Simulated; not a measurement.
# Ba on Al(110), longbridge start, 2x2 cell: work function, bands and core levels, part 3 of 5

Wanted: core-level shifts and unfolded surface bands for Ba on Al(110), longbridge start, 2x2 cell. Spin–orbit coupling is left out of the bands throughout.

DFT, PBE, plane-wave PAW, default files, scalar-relativistic.

So far, work function, upper face (eV): step 2 (the clean face) 3.95; step 3 (relaxation) 1.89.

**4. Layer-resolved bands, DOS and potential**

This is the main run. States are solved along the surface zone's path and weighed by where they lie along the normal, since photoemission sees the top layers. The cell holds 4 small cells, so the bands are unfolded.

File input.yaml:

```yaml
crystal:
  lattice:
    - [8.08, 0.0, 0.0]
    - [0.0, 5.713422792, 0.0]
    - [0.0, 0.0, 22.813422792]
  atoms:
    - { symbol: Ba, position: [0.2500020996, 0.0, 0.6633307498] }
    - { symbol: Al, position: [-0.0391579759, 0.0, 0.573136376] }
    - { symbol: Al, position: [0.5391555619, 0.0, 0.5731363758] }
    - { symbol: Al, position: [0.0124832605, 0.5, 0.5830726641] }
    - { symbol: Al, position: [0.4875139793, 0.5, 0.583074699] }
    - { symbol: Al, position: [0.2500005033, 0.245762182, 0.5186286705] }
    - { symbol: Al, position: [0.7499991816, 0.2670752385, 0.5135901774] }
    - { symbol: Al, position: [0.2500005033, 0.754237818, 0.5186286705] }
    - { symbol: Al, position: [0.7499991816, 0.7329247615, 0.5135901774] }
    - { symbol: Al, position: [0.0, 0.0, 0.453974465] }
    - { symbol: Al, position: [0.5, 0.0, 0.453974465] }
    - { symbol: Al, position: [0.0, 0.5, 0.453974465] }
    - { symbol: Al, position: [0.5, 0.5, 0.453974465] }
    - { symbol: Al, position: [0.25, 0.25, 0.391364145] }
    - { symbol: Al, position: [0.75, 0.25, 0.391364145] }
    - { symbol: Al, position: [0.25, 0.75, 0.391364145] }
    - { symbol: Al, position: [0.75, 0.75, 0.391364145] }
    - { symbol: Al, position: [0.0, 0.0, 0.328753825] }
    - { symbol: Al, position: [0.5, 0.0, 0.328753825] }
    - { symbol: Al, position: [0.0, 0.5, 0.328753825] }
    - { symbol: Al, position: [0.5, 0.5, 0.328753825] }
kpoints:
  mp_grid: { grid: [6, 8, 1] }
scf:
  occupations: { method: fermi_dirac, width: 0.05 }
  n_extra_bands: 27
hamiltonian:
  xc: pbe
  pseudopotentials: { kind: paw }
output:
  forces: true
  write_potential: true
  volumetric_format: []
  efg: { contact_densities: true }
  dos:
    projected:
      site_lists:
        adsorbate: [0]
        layer_1: [1, 2, 3, 4]
        layer_2: [5, 6, 7, 8]
        layer_3: [9, 10, 11, 12]
        other_layers: [13, 14, 15, 16, 17, 18, 19, 20]
    de: 0.05
    e_range: [-30, 12]
    method: { smearing: { sigma: 0.15, scheme: gaussian } }
  eigenstates:
    kpoints:
      - [0.0, 0.0, 0.0]
      - [-0.125, 0.0, 0.0]
      - [-0.25, 0.0, 0.0]
      - [-0.375, 0.0, 0.0]
      - [0.5, 0.0, 0.0]
      - [0.375, 0.0, 0.0]
      # [... 9 more points ...]
      - [0.0, -0.2, 0.0]
      - [0.0, -0.1, 0.0]
    e_range: [-8.0, 4.0]
    unfold:
      supercell_matrix: [[2, 0, 0], [0, 2, 0], [0, 0, 1]]
      layers:
        axis: 3
        edges: [0.153418, 0.438321, 0.438421, 0.557785, 0.557885, 0.838665]
efield:
  axis: 3
  dipole_correction: true
```

Started as:

```sh
dft run input.yaml --threads 4 --pin off --max-ram 12288MiB --backend cpu --events-out ev --progress --plain --runs-dir out
```

Numbers of over 12 decimals in the logs are rounded to 6 here.

The log of the run:

```text
Warning: the atoms were moved onto the symmetric positions of the space group found under crystal.symmetry.tolerance 1.0e-5 (fractional; no operation is sought that the atoms, as they stand in a round, miss by more than twice it, and no atom is moved by as much as it), and the run uses the moved positions. Before a round's move an operation carried an atom to 5.03e-5 Å from where it should land, the largest such dist [...]
[...]
Ba: output.efg is read without spin–orbit coupling, which moves field gradients at and beside such atoms by some per cent and up to a factor of two; PAW files take it under magnetization.noncollinear and magnetization.spin_orbit
[...]
Crystal: 21 atoms, lattice volume = 1053.169 Å³
Basis set: ecut = 420 eV, 20721 PW (Γ), exchange–correlation on 120×80×320 points (8 copies of the dense FFT grid, shifted against one another)
Bands: 62, of which v1, the nominal top of the filled ones, is band 35 counted from 1 (34 counted from 0)
Symmetry: 4 space group operations
[...]
k-points: 20 of 48
[...]
SCF iter   1: F=—  HF=-16694.931522 eV  |F-HF|=—  |Δ(HF+E_count)|=         —  Δρ=1.34e-3  dr2=1.13e-1  ethr=1.77e-3  p=0.578 e·Å  D=9.93e-2 V/Å  ΔV_dip=-2.27 eV  dr2_dipole=6.02e-2  V_vac-E_F(+/−)=1.71/3.97 eV  ⟨swp⟩=14.5  Hψ=10844  notcnv=0  defer=86
[...]
SCF iter   8: F=-16694.936564 eV  HF=-16694.936564 eV  |F-HF|=6.00e-10  |Δ(HF+E_count)|=   9.30e-8  Δρ=6.03e-7  dr2=1.08e-8  ethr=1.43e-10  p=0.523 e·Å  D=8.98e-2 V/Å  ΔV_dip=-2.05 eV  dr2_dipole=5.68e-10  V_vac-E_F(+/−)=1.89/3.94 eV  ⟨swp⟩=32.1  Hψ=12902  notcnv=0
SCF 1 converged in 8 iterations: F = -16694.936564 eV  dr2 = 1.08e-8
[...]
efield: sawtooth ramp at fractional position 0.9460 (kept from the solve that this one continues, or follows in the run), width 0.1000; the density the first Hamiltonian is built on has a dipole p = 0.523 e·Å; the dipole correction subtracts the counter field D = 8.98e-2 V/Å, which shifts the + side's vacuum level by -2.05 eV against the − side's; the planar-averaged density in the ramp window peaks in size at 8.4e-6 e/Å³
[...]
SCF converged after 8 iterations
Free energy (F): -16694.936564 eV
[...]
Internal energy: -16694.841958 eV  (E = F + TS)
E sigma→0 (E₀):  -16694.889261 eV
Entropy (-TS):   -0.094606 eV (-4.505 meV/atom)
Fermi energy:    0.998267 eV
Dipole field:    D = 0.089769 V/Å  (p = 0.522475 e·Å, saw-weighted, corrected)
Work function:   Φ+ = 1.8933 eV   Φ− = 3.9415 eV
[...]
--- Forces (eV/Å), atoms counted from 1 ---
  atom   1  Ba     0.00000000     0.00000000    -0.01491569
  atom   2  Al    -0.03920673     0.00000000    -0.10922442
  atom   3  Al     0.03920673     0.00000000    -0.10922442
  atom   4  Al     0.06033065     0.00000000    -0.05082484
  atom   5  Al    -0.06033065     0.00000000    -0.05082484
  atom   6  Al     0.00000000     0.01503001    -0.01750532
  atom   7  Al     0.00000000    -0.01579014    -0.01613793
  atom   8  Al     0.00000000    -0.01503001    -0.01750532
  atom   9  Al     0.00000000     0.01579014    -0.01613793
  atom  10  Al    -0.04812026     0.00000000    -0.22436391
  atom  11  Al     0.04812026     0.00000000    -0.22436391
  atom  12  Al     0.27385903     0.00000000     0.10033046
  atom  13  Al    -0.27385903     0.00000000     0.10033046
  atom  14  Al     0.00000000    -0.02237825    -0.02903980
  atom  15  Al     0.00000000    -0.12115424    -0.21174931
  atom  16  Al     0.00000000     0.02237825    -0.02903980
  atom  17  Al     0.00000000     0.12115424    -0.21174931
  atom  18  Al    -0.03274036     0.00000000     0.26773822
  atom  19  Al     0.03274036     0.00000000     0.26773822
  atom  20  Al     0.04844845     0.00000000     0.29821926
  atom  21  Al    -0.04844845     0.00000000     0.29821926
  max |Σ_I F_I| component: 3.09e-5 eV/Å
--- PAW observables at the nuclei: V_zz in 10²¹ V/m², potentials from the cell's mean, atoms counted from 1 ---
  atom   1  Ba V_zz =    +5.495797   η = 0.0534   by run symmetry: allowed
            electrostatic potential = -9612.510232 V   contact ρ = 2065473.693928 e/Å³
  atom   2  Al V_zz =    +1.949161   η = 0.6953   by run symmetry: allowed
            electrostatic potential = -1221.706306 V   contact ρ = 10089.746708 e/Å³
  atom   3  Al V_zz =    +1.949161   η = 0.6953   by run symmetry: allowed
            electrostatic potential = -1221.706306 V   contact ρ = 10089.746708 e/Å³
  atom   4  Al V_zz =    -0.952828   η = 0.4774   by run symmetry: allowed
            electrostatic potential = -1221.162170 V   contact ρ = 10090.154299 e/Å³
  atom   5  Al V_zz =    -0.952828   η = 0.4774   by run symmetry: allowed
            electrostatic potential = -1221.162170 V   contact ρ = 10090.154299 e/Å³
  atom   6  Al V_zz =    +0.171637   η = 0.7186   by run symmetry: allowed
            electrostatic potential = -1221.333278 V   contact ρ = 10087.330706 e/Å³
  atom   7  Al V_zz =    +0.846979   η = 0.3145   by run symmetry: allowed
            electrostatic potential = -1221.650065 V   contact ρ = 10087.007121 e/Å³
  atom   8  Al V_zz =    +0.171637   η = 0.7186   by run symmetry: allowed
            electrostatic potential = -1221.333278 V   contact ρ = 10087.330706 e/Å³
  atom   9  Al V_zz =    +0.846979   η = 0.3145   by run symmetry: allowed
            electrostatic potential = -1221.650065 V   contact ρ = 10087.007121 e/Å³
  atom  10  Al V_zz =    -0.821179   η = 0.0216   by run symmetry: allowed
            electrostatic potential = -1221.416081 V   contact ρ = 10086.614992 e/Å³
  atom  11  Al V_zz =    -0.821179   η = 0.0216   by run symmetry: allowed
            electrostatic potential = -1221.416081 V   contact ρ = 10086.614992 e/Å³
  atom  12  Al V_zz =    +0.257900   η = 0.8014   by run symmetry: allowed
            electrostatic potential = -1221.343316 V   contact ρ = 10086.690552 e/Å³
  atom  13  Al V_zz =    +0.257900   η = 0.8014   by run symmetry: allowed
            electrostatic potential = -1221.343316 V   contact ρ = 10086.690552 e/Å³
  atom  14  Al V_zz =    +0.812162   η = 0.7403   by run symmetry: allowed
            electrostatic potential = -1221.264415 V   contact ρ = 10087.193264 e/Å³
  atom  15  Al V_zz =    -0.473574   η = 0.7051   by run symmetry: allowed
            electrostatic potential = -1221.317463 V   contact ρ = 10087.121575 e/Å³
  atom  16  Al V_zz =    +0.812162   η = 0.7403   by run symmetry: allowed
            electrostatic potential = -1221.264415 V   contact ρ = 10087.193264 e/Å³
  atom  17  Al V_zz =    -0.473574   η = 0.7051   by run symmetry: allowed
            electrostatic potential = -1221.317463 V   contact ρ = 10087.121575 e/Å³
  atom  18  Al V_zz =    -1.486296   η = 0.6741   by run symmetry: allowed
            electrostatic potential = -1221.222059 V   contact ρ = 10090.574264 e/Å³
  atom  19  Al V_zz =    -1.486296   η = 0.6741   by run symmetry: allowed
            electrostatic potential = -1221.222059 V   contact ρ = 10090.574264 e/Å³
  atom  20  Al V_zz =    -1.737911   η = 0.6468   by run symmetry: allowed
            electrostatic potential = -1221.172906 V   contact ρ = 10090.723913 e/Å³
  atom  21  Al V_zz =    -1.737911   η = 0.6468   by run symmetry: allowed
            electrostatic potential = -1221.172906 V   contact ρ = 10090.723913 e/Å³
--- Band table (eV; the first three rows and the last of 20) ---
  k-point 0: bands = [... 31 lower, 0.0026, 0.1226, 0.2189, 0.5612, 1.0187, 1.2142, 1.4457, 1.4710, ... 23 higher]
  k-point 1: bands = [... 31 lower, 0.0684, 0.2555, 0.2832, 0.4988, 0.6865, 0.9575, 1.4992, 1.5769, ... 23 higher]
  k-point 2: bands = [... 31 lower, 0.3331, 0.4599, 0.5605, 0.9012, 0.9068, 1.2131, 1.2534, 1.4342, ... 23 higher]
  k-point 19: bands = [... 31 lower, 0.3262, 0.5915, 0.8239, 0.8486, 0.8871, 1.6058, 1.8745, 1.9238, ... 23 higher]
```

Wall time 48 s (4 threads of Intel Xeon 6975P-C (Granite Rapids), shared host); peak memory 2.6 GiB; 3.1 min of CPU time.

In the SCF lines HF is the Harris–Foulkes energy and dr2 the Hartree energy of the density residual, in eV; the loop may stop once dr2 is under the threshold and the program's other checks hold. Hψ counts applications of the Hamiltonian.

This step gave:

```yaml
free_energy: -16694.9366 eV
energy_at_zero_smearing: -16694.8893 eV
smearing_term_ts: 0.09461 eV
fermi_energy: 0.9983 eV
symmetry_operations: 4
share_of_occupied_states_in_no_projected_shell: 0.0191 of the occupied states in the window
dos_at_the_fermi_level: 11.64 states/eV/cell
work_function_lower_face: 3.942 eV
```

A(k,E), total over k along the path and E. Zero: Fermi level.

Values in eV⁻¹, 12 rows by 16 columns, each cell a mean:
```
1.39 1.60 1.88 1.61 1.82 2.07 1.79 2.56 2.30 1.59 1.23 1.25 1.45 1.69 1.45 1.28
0.82 0.96 1.60 1.59 1.89 2.09 1.93 2.38 1.83 1.81 1.78 1.49 1.72 1.80 0.91 0.78
0.90 1.17 1.71 1.93 1.87 2.03 2.19 1.39 2.11 1.89 1.90 1.78 1.44 1.96 1.15 0.97
1.21 1.14 1.09 1.16 1.04 2.08 1.74 1.18 1.33 1.78 1.13 1.63 1.58 1.16 0.93 1.07
0.46 0.40 0.77 1.89 2.24 1.63 1.39 0.98 0.47 1.67 2.14 1.59 2.08 0.79 0.34 0.49
0.55 0.61 0.87 1.03 0.96 1.02 1.25 0.57 1.22 1.74 1.73 1.47 1.75 0.76 0.85 0.68
0.83 1.26 0.78 0.91 0.78 0.84 0.72 0.94 0.72 0.50 1.81 2.36 1.13 0.91 0.63 0.56
0.78 0.43 1.21 0.98 0.82 0.31 0.53 0.95 0.55 1.09 1.69 2.19 0.99 0.77 0.84 0.90
0.82 0.69 0.64 0.20 0.15 0.20 0.74 0.84 1.44 1.00 1.14 1.61 1.20 0.63 0.76 0.92
0.63 1.24 0.51 0.16 0.27 0.70 0.25 0.96 0.71 1.39 0.99 0.31 1.08 1.20 0.63 0.32
0.89 0.69 0.71 0.80 0.70 0.22 0.45 0.75 1.39 0.61 0.15 0.10 0.84 0.96 1.26 1.22
1.06 0.60 0.08 0.10 0.08 0.25 0.54 0.55 0.14 0.09 0.06 0.05 0.13 1.23 0.77 0.60
```
Columns: k along the path (Å⁻¹) from 0 to 3.75 (not evenly spaced); rows upwards: E (eV) from -7.7 to 3.28.

A(k,E), top over k along the path and E. Zero: Fermi level.

Ten even steps from '_' (0.01 eV⁻¹) to '@' (1.01 eV⁻¹), each cell a mean:
```
**####++++**++++++++==++**####++**++@@@@@@%%##**##**++++----**####++++****
%%**==++====++--======++**########@@##**++**++==--==++**%%%%++****##%%%%%%
++##**==========--====**####@@**##**--==++==****======****##**++++++++++++
==--==******==++############**++**==++==++++++%%%%****==++++%%**====----==
----==++####%%%%++**##@@%%++==**----==++++**==++##++--++====++++++====----
++++++======##%%@@@@%%++++++**++::::----====**----******==++::--======++++
----++==--====------::::--##==::--::--::----====::==**====::::..::--==----
----::::----::::::::--====::==..--::......::::==++==------==::__....::::--
..........::----==++++==--....--==--........--++****++++++----::..........
........------++====::........--..::::--========++----++::::..::--........
::::..::::..::..............----..__====--====::..::::::++::::....----::::
::--====......__......__..--::__::..----::........::++....--..::........::
....--::--::....__....::--..__....--__________..--==::--__..--..--::......
::::____..------------::______..--::______..::--::::..--::__..--..::::::::
..______::............________::....::::::--::..____::__::..__..--::......
--..__....__________________::..____::::::....____..____..::..__..::------
..::--::__________________::::____......________..____..__..::..______....
____----::____________..::::______..________..__________..__::::..________
....__..::::::......::::..______..__........______________..__::::::......
::__________..::::::..________..________________________________..::::::::
::..________________________..______________________________________..::::
__....____________________....__________________________________..________
```
Columns: k along the path (Å⁻¹) from 0 to 3.75 (not evenly spaced); rows upwards: E (eV) from -7.7 to 3.28.

A(k,E), middle over k along the path and E. Zero: Fermi level.

Values in eV⁻¹, 12 rows by 16 columns, each cell a mean:
```
0.16 0.24 0.30 0.20 0.31 0.43 0.41 0.82 0.62 0.33 0.24 0.23 0.31 0.39 0.32 0.15
0.07 0.10 0.37 0.30 0.42 0.47 0.48 0.81 0.61 0.47 0.42 0.31 0.37 0.48 0.16 0.07
0.16 0.18 0.36 0.37 0.35 0.49 0.73 0.48 0.74 0.48 0.43 0.41 0.34 0.61 0.25 0.19
0.26 0.24 0.27 0.28 0.26 0.75 0.58 0.36 0.42 0.56 0.30 0.42 0.43 0.47 0.20 0.22
0.09 0.08 0.18 0.68 0.81 0.64 0.53 0.22 0.12 0.71 0.63 0.46 0.76 0.20 0.07 0.09
0.12 0.16 0.24 0.33 0.39 0.48 0.41 0.15 0.33 0.60 0.66 0.46 0.69 0.21 0.18 0.14
0.20 0.32 0.22 0.42 0.34 0.21 0.27 0.28 0.21 0.16 0.78 0.88 0.44 0.28 0.18 0.13
0.24 0.12 0.37 0.24 0.17 0.07 0.21 0.31 0.17 0.34 0.65 1.06 0.35 0.21 0.25 0.28
0.23 0.21 0.28 0.05 0.04 0.06 0.24 0.34 0.47 0.36 0.58 0.84 0.44 0.21 0.21 0.25
0.19 0.44 0.20 0.05 0.08 0.20 0.08 0.41 0.34 0.73 0.52 0.16 0.54 0.40 0.21 0.10
0.30 0.31 0.21 0.23 0.20 0.07 0.15 0.34 0.75 0.32 0.07 0.04 0.44 0.43 0.42 0.41
0.41 0.25 0.03 0.03 0.02 0.08 0.19 0.29 0.06 0.04 0.02 0.02 0.06 0.65 0.37 0.19
```
Columns: k along the path (Å⁻¹) from 0 to 3.75 (not evenly spaced); rows upwards: E (eV) from -7.7 to 3.28.

A(k,E), bottom over k along the path and E. Zero: Fermi level.

Values in eV⁻¹, 12 rows by 16 columns, each cell a mean:
```
0.41 0.43 0.54 0.43 0.52 0.63 0.65 0.97 0.84 0.55 0.41 0.43 0.54 0.59 0.42 0.36
0.15 0.22 0.51 0.48 0.62 0.75 0.69 0.93 0.76 0.78 0.74 0.60 0.66 0.69 0.23 0.15
0.30 0.38 0.54 0.67 0.61 0.78 0.90 0.54 0.87 0.84 0.84 0.82 0.63 0.80 0.43 0.34
0.50 0.43 0.34 0.39 0.38 0.84 0.74 0.51 0.57 0.79 0.48 0.65 0.71 0.45 0.39 0.45
0.17 0.13 0.29 0.78 0.93 0.66 0.56 0.41 0.19 0.67 0.92 0.67 0.90 0.35 0.13 0.19
0.24 0.25 0.38 0.42 0.38 0.41 0.56 0.22 0.49 0.71 0.75 0.67 0.72 0.34 0.40 0.32
0.38 0.58 0.36 0.36 0.32 0.38 0.31 0.43 0.30 0.21 0.79 1.12 0.48 0.38 0.27 0.26
0.33 0.20 0.55 0.44 0.37 0.14 0.21 0.43 0.25 0.53 0.80 0.93 0.47 0.33 0.36 0.38
0.35 0.33 0.26 0.08 0.06 0.08 0.31 0.38 0.72 0.49 0.48 0.65 0.57 0.30 0.33 0.40
0.30 0.55 0.21 0.07 0.12 0.30 0.11 0.44 0.31 0.57 0.40 0.13 0.46 0.59 0.31 0.15
0.43 0.29 0.31 0.34 0.30 0.09 0.22 0.32 0.56 0.24 0.05 0.03 0.34 0.42 0.62 0.61
0.50 0.27 0.03 0.04 0.03 0.12 0.27 0.22 0.05 0.03 0.02 0.02 0.05 0.50 0.33 0.30
```
Columns: k along the path (Å⁻¹) from 0 to 3.75 (not evenly spaced); rows upwards: E (eV) from -7.7 to 3.28.

Peaks of A(k,E) at the labelled points: for each region the eleven nearest the zero at most, each over 6 % of that point's highest, less those above the energy where the solved bands run out; weight and spread sum the levels within three half widths or 0.3 eV, so near peaks share levels. Peaks of the spectral function, the first 40 of 148 rows:

```csv
point,weight on,E (eV),A (1/eV),weight near the peak,rms spread of levels (eV)
X,total,-6.36,1.579,1.975,0.294
X,total,-4.64,1.716,1.022,0.048
X,total,-3.54,1.592,0.956,0.058
X,total,-2.16,1.573,1.059,0.151
X,total,-0.44,1.166,0.705,0.164
X,total,0.6,2.028,1.563,0.199
X,total,1.24,0.637,0.592,0.31
X,total,1.78,0.827,0.562,0.24
X,total,2.48,1.4,1.25,0.201
X,total,2.74,1.469,1.386,0.259
X,top,-6.88,0.323,0.272,0.235
X,top,-6.38,0.258,0.329,0.283
X,top,-4.64,0.517,0.314,0.067
X,top,-3.54,0.391,0.234,0.085
X,top,-2.16,0.472,0.34,0.191
X,top,-0.44,0.473,0.334,0.221
X,top,0.6,0.684,0.534,0.24
X,top,1.26,0.437,0.456,0.307
X,top,1.78,0.548,0.436,0.251
X,top,2.46,1.05,0.862,0.202
X,middle,-6.88,0.555,0.496,0.242
X,middle,-6.36,0.547,0.653,0.292
X,middle,-4.64,0.459,0.272,0.052
X,middle,-3.54,0.512,0.312,0.053
X,middle,-2.16,0.333,0.218,0.143
X,middle,-0.44,0.22,0.118,0.083
X,middle,0.6,0.486,0.362,0.166
X,middle,1.78,0.089,0.041,0.133
X,middle,2.76,0.183,0.116,0.183
X,bottom,-6.88,0.888,0.734,0.233
X,bottom,-6.34,0.775,0.992,0.298
X,bottom,-4.64,0.739,0.436,0.021
X,bottom,-3.54,0.688,0.409,0.039
X,bottom,-2.16,0.768,0.501,0.121
X,bottom,-0.44,0.472,0.253,0.049
X,bottom,0.6,0.851,0.663,0.176
X,bottom,1.78,0.181,0.08,0.116
X,bottom,2.76,0.435,0.274,0.185
Γ,total,-6.32,1.468,0.984,0.07
Γ,total,-3.62,1.565,0.985,0.108
```

(Continued in part 4 of 5.)

[Logs are printed without paths, hosts, clocks, repeated set-up lines and the standing remarks that a program may print on its own settings, such as how far it seeks lower states.]

[Hosts, paths, dates, database ids (printed as entryN), source tags and the programs' standing remarks are cut or masked in the printed files.]

[Maps of the electrostatic potential energy from the program leave out the sawtooth potential of an applied field or a dipole correction, so their vacuum need not be flat; work functions include it.]
